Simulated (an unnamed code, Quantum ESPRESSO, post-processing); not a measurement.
# honeycomb BP, 1 layer: response to a perpendicular field, part 5 of 6

How does honeycomb BP, 1 layer respond to a gate-like field without added charge?

Quantum ESPRESSO 7.5; plane-wave DFT, RPBE, GBRV ultrasoft pseudopotentials made under PBE; geometry and cross-check by the unnamed code with PAW datasets.

So far. Step 11 (SCF with pw.x: field -0.2 V/Å): The dipole goes from -0.0000 to -0.0263 e Å, 0.1314 e Å per V/Å. Step 12 (Electrostatic potential): The slope in the vacuum is -0.200 eV/Å for an applied -0.20 V/Å, as it should be.

## Step 13: Bands along a path: field -0.2 V/Å

Contents of f3.bands.in:

```
&control
  prefix = 'f3.bands'
  outdir = './out'
  pseudo_dir = './pseudo'
  calculation = 'bands'
  tefield = .true.
  dipfield = .true.
/
&system
  ibrav = 0
  nat = 2
  ntyp = 2
  ecutwfc = 40
  ecutrho = 200
  input_dft = 'rpbe'
  occupations = 'smearing'
  smearing = 'fd'
  degauss = 0.004
  edir = 3
  emaxpos = 0.97
  eopreg = 0.04
  eamp = -0.00388938
  nbnd = 10
/
&electrons
  conv_thr = 1e-07
  mixing_beta = 0.4
  electron_maxstep = 120
  mixing_mode = 'local-TF'
/
ATOMIC_SPECIES
  P   30.9738  p_pbe_v1.5.uspp.F.UPF
  B   10.8100  b_pbe_v1.4.uspp.F.UPF
CELL_PARAMETERS angstrom
  3.21398541805985 0.00000000000000 0.00000000000000
  -1.60699270902992 2.78339301943258 0.00000000000000
  0.00000000000000 0.00000000000000 17.00000000000000
ATOMIC_POSITIONS crystal
  P   0.666666666667 0.333333333333 0.500000006271
  B   0.333333333333 0.666666666667 0.499999993729
K_POINTS crystal_b
4
  0.0000000000 0.0000000000 0.0000000000 14
  0.5000000000 0.0000000000 0.0000000000 14
  0.3333333333 0.3333333333 0.0000000000 14
  0.0000000000 0.0000000000 0.0000000000 1
```

The run is started by

```bash
cp -r out/f3.save out/f3.bands.save
cp out/f3.xml out/f3.bands.xml
OMP_NUM_THREADS=1 mpirun -n 2 pw.x -nk 2 -in f3.bands.in > f3.bands.out
```

Numbers of over 12 decimals in the logs are rounded to 6 here.

What it wrote:

```text
[banner, memory and clock lines left out]
Program PWSCF v.7.5 starts
[citation notice left out]

[...]
bravais-lattice index     =            0
     lattice parameter (alat)  =       6.0736  a.u.
     unit-cell volume          =    1026.2755 (a.u.)^3
     number of atoms/cell      =            2
     number of atomic types    =            2
     number of electrons       =         8.00
     number of Kohn-Sham states=           10
     kinetic-energy cutoff     =      40.0000  Ry
     charge density cutoff     =     200.0000  Ry
     Exchange-correlation= RPBE
                           (   1   4  44   4   0   0   0)

[...]
PseudoPot. # 1 for P  read from file:
     ./pseudo/p_pbe_v1.5.uspp.F.UPF
     Pseudo is Ultrasoft + core correction, Zval =  5.0
     Generated by new atomic code, or converted to UPF format
     Using radial grid of  903 points,  6 beta functions with:
                l(1) =   0
                l(2) =   0
                l(3) =   1
                l(4) =   1
                l(5) =   2
                l(6) =   2
     Q(r) pseudized with  8 coefficients,  rinner =    1.300   1.300   1.300
                                                       1.300   1.300

     PseudoPot. # 2 for B  read from file:
     ./pseudo/b_pbe_v1.4.uspp.F.UPF
     Pseudo is Ultrasoft + core correction, Zval =  3.0
     Generated by new atomic code, or converted to UPF format
     Using radial grid of  781 points,  4 beta functions with:
                l(1) =   0
                l(2) =   0
                l(3) =   1
                l(4) =   1
     Q(r) pseudized with  8 coefficients,  rinner =    1.100   1.100   1.100

     atomic species   valence    mass     pseudopotential
     P                 5.00    30.97380     P ( 1.00)
     B                 3.00    10.81000     B ( 1.00)

     No symmetry found

[...]
number of k points=    43  Fermi-Dirac smearing, width (Ry)=  0.0040
[...]
Dense  grid:    49123 G-vectors     FFT dimensions: (  27,  27, 150)

     Smooth grid:    35133 G-vectors     FFT dimensions: (  25,  25, 135)

     The potential is recalculated from file :
     ./out/f3.bands.save/charge-density

     negative rho (up, down):  1.363E-04 0.000E+00

     Adding external electric field

     Computed dipole along edir(3) :
        Dipole               -0.0496 Ry au,         -0.1262 Debye
        Dipole field         -0.0006 Ry au,

        E field amplitude [Ha a.u.]: -3.8894E-03
        Potential amp.       -0.2024 Ry
        Total length         30.8403 bohr

     Starting wfcs are    8 randomized atomic wfcs +    2 random wfcs

     Band Structure Calculation
     Davidson diagonalization with overlap
     c_bands:  1 eigenvalues not converged

     ethr =  1.25E-09,  avg # of iterations = 73.2

     End of band structure calculation

          k = 0.0000 0.0000 0.0000 (  4361 PWs)   bands (ev):

   -16.5972  -7.0339  -4.6040  -4.6040   0.6609   1.5860   1.7290   1.7290
     2.2130   2.7053

          k = 0.0357 0.0206 0.0000 (  4339 PWs)   bands (ev):

   -16.5778  -7.0129  -4.7084  -4.6436   0.6841   1.5936   1.7096   1.8099
     2.2373   2.8081

[...]
```

Band numbers count within the set of bands kept for display. The electronic bands at the labelled points (eV, zero at the highest filled level of the SCF mesh; v1 is the highest filled band, c1 the lowest empty one):

| point | v3 | v2 | v1 | c1 | c2 | c3 | c4 |
| --- | --- | --- | --- | --- | --- | --- | --- |
| Γ | -4.10 | -1.67 | -1.67 | 3.59 | 4.52 | 4.66 | 4.66 |
| halfway | -4.96 | -3.09 | -2.86 | 3.57 | 4.79 | 5.14 | 5.74 |
| M | -8.30 | -3.65 | -1.04 | 1.52 | 2.89 | 7.80 | 8.54 |
| halfway | -8.11 | -4.99 | -0.70 | 1.43 | 4.86 | 7.63 | 8.04 |
| K | -7.90 | -6.23 | 0.00 | 0.93 | 6.50 | 7.29 | 8.54 |
| halfway | -5.29 | -3.78 | -2.77 | 4.57 | 4.84 | 5.27 | 6.10 |
| Γ | -4.10 | -1.67 | -1.67 | 3.59 | 4.52 | 4.66 | 4.66 |

The electronic bands as a text plot (rows in eV, shown from -8.0 to 5.6 only):

```
    5.4 |++++++++++++++             +            ++++++++++++++++
    4.8 |+++++++   +               +                +++++++++++++
    4.2 |  ++++++++ +            ++                     ++++++
    3.6 |++++++++++++++         +                  +       ++++++
    3.1 |            +++++++++++                 ++
    2.5 |               ++                     ++
    1.9 |                 +++                 +
    1.4 |                    ++++++++++   ++++
    0.8 |                              +++
    0.2 |                               **
   -0.3 |                           ****  ****
   -0.9 |                  *********          *
   -1.5 |**               *                    **             ***
   -2.0 | ******       ***                       **        *****
   -2.6 |    *  *******                            ***  *****
   -3.2 |     ** *******                              *****
   -3.7 |  ******       ********                    **  ******
   -4.3 |**      **             **                 *          ***
   -4.9 |          *              **           ****   **
   -5.4 |           *               **        *     **
   -6.0 |            **               ********     *
   -6.6 |              *                         **
   -7.1 |               **                    ***
   -7.7 |                 *           ********
         Γ                   M           K                      Γ
```

Upper empty bands that drop with the field can be states of the vacuum, held by the sawtooth; they depend on the cell's width.

Along this path the valence top lies at K and the conduction bottom at K.

## Step 14: Density by pp.x

plot_num = 0 writes the valence density.

Contents of f0.rho.in:

```
&inputpp
  prefix = 'f0'
  outdir = './out'
  filplot = 'f0.rho.dat'
  plot_num = 0
/
```

The run is started by

```bash
OMP_NUM_THREADS=1 mpirun -n 2 pp.x -in f0.rho.in > f0.rho.out
```

What it wrote:

```text
[banner, memory and clock lines left out]
Program POST-PROC v.7.5 starts

          URL

     ./out/f0.save/

     IMPORTANT: XC functional enforced from input :
     Exchange-correlation= RPBE
                           (   1   4  44   4   0   0   0)
     Any further DFT definition will be discarded
     Please, verify this is what you really want

     negative rho (up, down):  1.366E-04 0.000E+00

     Adding external electric field

     Computed dipole along edir(3) :
        Dipole               -0.0000 Ry au,         -0.0000 Debye
        Dipole field         -0.0000 Ry au,

        Potential amp.        0.0000 Ry
        Total length         30.8403 bohr

     Calling punch_plot, plot_num =   0
     Writing data to file  f0.rho.dat
     Message from routine chdens:
     namelist plot not found or invalid, exiting

Note: The following floating-point exceptions are signalling: IEEE_UNDERFLOW_FLAG IEEE_DENORMAL
Note: The following floating-point exceptions are signalling: IEEE_UNDERFLOW_FLAG IEEE_DENORMAL
```

This step gave:

```
electrons by integration : 8.000 e
```

Mean over planes. Valence density, planar mean against z:

| z (Å) | valence density, planar mean (e/Å³) |
| --- | --- |
| 4.5 | 2.1e-5 |
| 5.0 | 1.0e-4 |
| 5.5 | 4.6e-4 |
| 6.0 | 0.00202 |
| 6.5 | 0.00898 |
| 7.0 | 0.0400 |
| 7.5 | 0.160 |
| 8.0 | 0.410 |
| 8.5 | 0.561 |
| 9.0 | 0.410 |
| 9.5 | 0.160 |
| 10.0 | 0.0400 |
| 10.5 | 0.00898 |
| 11.0 | 0.00202 |
| 11.5 | 4.6e-4 |
| 12.0 | 1.0e-4 |
| 12.5 | 2.1e-5 |

Valence density in the ca plane at fractional y = 0.333, with atoms of P within 0.2 Å of it. It is the smooth field of the valence electrons, not physical close to the nuclei.

Ten steps, logarithmic in the rise over the least value, from '0' (0.0 e/Å³) to '9' (1.3 e/Å³), each cell a mean:
```
00000000000000000135788875210000000000000000
00000000000000000246878875310000000000000000
00000000000000001247889776310000000000000000
00000000000000000246888875310000000000000000
00000000000000000135788864210000000000000000
00000000000000000134677754210000000000000000
00000000000000000124677653200000000000000000
00000000000000000134677754210000000000000000
```
Columns run along c (17.0 Å), rows up along a (3.2 Å). Atoms in or near the plane, at fractional coordinates: P at (0.50, 0.67).

The density integrates to 8.000 electrons, as the 8 of the input ask.

## Step 15: Valence density

Contents of f2.rho.in:

```
&inputpp
  prefix = 'f2'
  outdir = './out'
  filplot = 'f2.rho.dat'
  plot_num = 0
/
```

The run is started by

```bash
OMP_NUM_THREADS=1 mpirun -n 2 pp.x -in f2.rho.in > f2.rho.out
```

## Step 16: Charge moved by a field of 0.2 V/Å

Numbers from this step:

```
largest charge moved across a plane : 0.001042 e/Å²
dipole step                         : -0.5315 eV
```

The planar mean by z:

| z (Å) | planar mean (e/Å³) |
| --- | --- |
| 2.5 | 2.5e-8 |
| 3.0 | 9.1e-8 |
| 3.5 | 3.3e-7 |
| 4.0 | 1.2e-6 |
| 4.5 | 4.4e-6 |
| 5.0 | 1.5e-5 |
| 5.5 | 4.5e-5 |
| 6.0 | 1.2e-4 |
| 6.5 | 3.1e-4 |
| 7.0 | 6.6e-4 |
| 7.5 | 7.8e-4 |
| 8.0 | 1.3e-4 |
| 8.5 | 4.6e-6 |
| 9.0 | -1.5e-4 |
| 9.5 | -8.0e-4 |
| 10.0 | -6.6e-4 |
| 10.5 | -3.0e-4 |
| 11.0 | -1.1e-4 |
| 11.5 | -4.1e-5 |
| 12.0 | -1.3e-5 |
| 12.5 | -3.6e-6 |
| 13.0 | -9.4e-7 |
| 13.5 | -2.4e-7 |
| 14.0 | -6.0e-8 |

Table of running integral, electrons below z by z:

| z (Å) | running integral, electrons below z (e/Å²) |
| --- | --- |
| 3 | 3.9e-8 |
| 4 | 5.4e-7 |
| 5 | 6.9e-6 |
| 6 | 6.5e-5 |
| 7 | 4.3e-4 |
| 8 | 0.00104 |
| 9 | 0.00102 |
| 10 | 3.4e-4 |
| 11 | 4.6e-5 |
| 12 | 4.2e-6 |
| 13 | 2.9e-7 |
| 14 | 1.8e-8 |

## Step 17: Polarisability from the dipole between 0 and 0.1 V/A

This step gave:

```
change of slope in the vacuum : 0.10000 eV/Å
polarisability a cell         : 1.892 Å³
sheet polarisability 4πα/A    : 2.657 Å
```

Change of the potential energy, second field less first against z:

| z (Å) | change of the potential energy, second field less first (eV) |
| --- | --- |
| 0 | -0.358 |
| 1 | -0.617 |
| 2 | -0.517 |
| 3 | -0.417 |
| 4 | -0.317 |
| 5 | -0.217 |
| 6 | -0.119 |
| 7 | -0.0349 |
| 8 | -0.00352 |
| 9 | 0.00353 |
| 10 | 0.0355 |
| 11 | 0.120 |
| 12 | 0.218 |
| 13 | 0.318 |
| 14 | 0.418 |
| 15 | 0.518 |
| 16 | 0.618 |

## Step 18: Dipole against field

The dipole along the normal, dipole moment by applied field:

| applied field (V/Å) | dipole along the normal, dipole moment (e·Å) |
| --- | --- |
| -0.200 | -0.0263 |
| 0.000 | 0 |
| 0.100 | 0.0131 |
| 0.200 | 0.0263 |

## Step 19: The same in the unnamed code: field 0.1 V/Å

As a check, the same structure is run in the unnamed code.

Level of this step: plane-wave DFT, PBE, unnamed-code PAW (unnamed code).

Contents of input.yaml:

```yaml
crystal:
  lattice:
    - [3.2139854181, 0.0, 0.0]
    - [-1.606992709, 2.7833930194, 0.0]
    - [0.0, 0.0, 17.0]
  atoms:
    - { symbol: P, position: [0.6666666667, 0.3333333333, 0.5000000063] }
    - { symbol: B, position: [0.3333333333, 0.6666666667, 0.4999999937] }
kpoints:
  mp_grid: { grid: [12, 12, 1] }
hamiltonian:
  xc: pbe
scf:
  occupations: { method: fermi_dirac, width: 0.054 }
  convergence: { dr2_threshold: 1.0e-09 }
efield:
  axis: 3
  dipole_correction: true
  ramp_position: 0.97
  ramp_width: 0.04
  amplitude: 0.1
output:
  write_potential: true
  write_density: true
  volumetric_format: npy
```

The run is started by

```bash
dft run input.yaml --threads 2 --pin off --max-ram 4096MiB --backend cpu --events-out ev --progress --plain --runs-dir out
```

What it wrote:

```text
[...]
Crystal: 2 atoms, lattice volume = 152.078 Å³
Basis set: ecut = 420 eV, 2985 PW (Γ)
Bands: 8, of which v1, the nominal top of the filled ones, is band 4 counted from 1 (3 counted from 0)
Symmetry: 6 space group operations
k-points: 19 of 144 (time reversal used)
[...]
SCF iter   1: F=—  HF=-912.503043 eV  |F-HF|=—  |Δ(HF+E_count)|=         —  Δρ=3.63e-2  dr2=2.40e0  ethr=3.10e-3  p=0.014 e·Å  D=1.67e-2 V/Å  ΔV_dip=-0.28 eV  dr2_dipole=8.08e-6  V_vac-E_F(+/−)=7.28/6.03 eV  ⟨swp⟩=7.3  Hψ=1564  notcnv=0
[...]
SCF iter   9: F=-911.684438 eV  HF=-911.684438 eV  |F-HF|=3.17e-9  |Δ(HF+E_count)|=   8.04e-9  Δρ=4.23e-7  dr2=1.63e-10  ethr=1.25e-11  p=0.013 e·Å  D=1.57e-2 V/Å  ΔV_dip=-0.27 eV  dr2_dipole=2.78e-13  V_vac-E_F(+/−)=5.27/4.00 eV  ⟨swp⟩=7.6  Hψ=972  notcnv=0
SCF 1 converged in 9 iterations: F = -911.684438 eV  dr2 = 1.63e-10
[...]
WARN: The output density's exchange-correlation potential varies sharply where the density is thin. Do not read a vacuum level from v_tot or v_xc, or from such a field of the output density. On a cell that repeats whose density bears no net charge and no dipole along the vacuum's axis use v_es (v_loc + v_h of the components); under efield.dipole_correction with no amplitude use v_es + v_field, which holds any externa [...]
SCF converged after 9 iterations
Free energy (F): -911.684438 eV
[...]
Internal energy: -911.684431 eV  (E = F + TS)
E sigma→0 (E₀):  -911.684435 eV
Entropy (-TS):   -0.000007 eV (-0.003 meV/atom)
Fermi energy:    -2.489618 eV
Dipole field:    D = 0.015698 V/Å  (p = 0.013194 e·Å, saw-weighted, corrected)
Work function:   not extracted (applied field tilts the vacuum); planar V_es + V_field profile in the machine report
[...]
--- Band table (eV; the first three rows and the last of 19) ---
[...]
```

Elapsed: 4.1 s, on 2 threads; peak memory 0.38 GiB; 7 s of CPU time.

Numbers from this step:

| Quantity | Value |
| --- | --- |
| free energy | -911.6844 eV |
| Fermi energy | -2.490 eV |
| gap by band count | 0.8971 eV |
| dipole along the normal | 0.01319 e·Å |

At 0.1 V/Å the unnamed code's dipole is 0.0132 e Å against 0.0131 from pw.x, under another functional.

## Step 20: The same in the unnamed code: field -0.1 V/Å

input.yaml is the input of step 19 with these lines changed:

```diff
@@ -20,3 +20,3 @@
   ramp_width: 0.04
-  amplitude: 0.1
+  amplitude: -0.1
 output:
```

What it wrote:

```text
[...]
Crystal: 2 atoms, lattice volume = 152.078 Å³
Basis set: ecut = 420 eV, 2985 PW (Γ)
Bands: 8, of which v1, the nominal top of the filled ones, is band 4 counted from 1 (3 counted from 0)
Symmetry: 6 space group operations
k-points: 19 of 144 (time reversal used)
[...]
Internal energy: -911.684431 eV  (E = F + TS)
E sigma→0 (E₀):  -911.684435 eV
Entropy (-TS):   -0.000007 eV (-0.003 meV/atom)
Fermi energy:    -2.518282 eV
Dipole field:    D = -0.015698 V/Å  (p = -0.013193 e·Å, saw-weighted, corrected)
Work function:   not extracted (applied field tilts the vacuum); planar V_es + V_field profile in the machine report
[...]
--- Band table (eV; the first three rows and the last of 19) ---
[...]
[key lines of the parts left out:]
SCF converged after 9 iterations
Free energy (F): -911.684438 eV
```

Wall time 3.8 s (2 threads); peak memory 0.37 GiB.

Numbers from this step:

| Quantity | Value |
| --- | --- |
| Fermi energy | -2.518 eV |
| dipole along the normal | -0.01319 e·Å |

## Step 21: Dipole against field, the unnamed code

Dipole along the normal, dipole moment against applied field:

| applied field (V/Å) | dipole along the normal, dipole moment (e·Å) |
| --- | --- |
| -0.1000 | -0.0132 |
| 0.0000 | -3.2e-6 |
| 0.1000 | 0.0132 |

[end of part 5 of 6]

[Logs are printed without paths, hosts, clocks, repeated set-up lines and the standing remarks that a program may print on its own settings, such as how far it seeks lower states.]

[Hosts, paths, dates, database ids (printed as entryN), source tags and the programs' standing remarks are cut or masked in the printed files.]

[Maps of the electrostatic potential energy from the unnamed code leave out the sawtooth potential of an applied field or a dipole correction, so their vacuum need not be flat; planar profiles and work functions include it.]
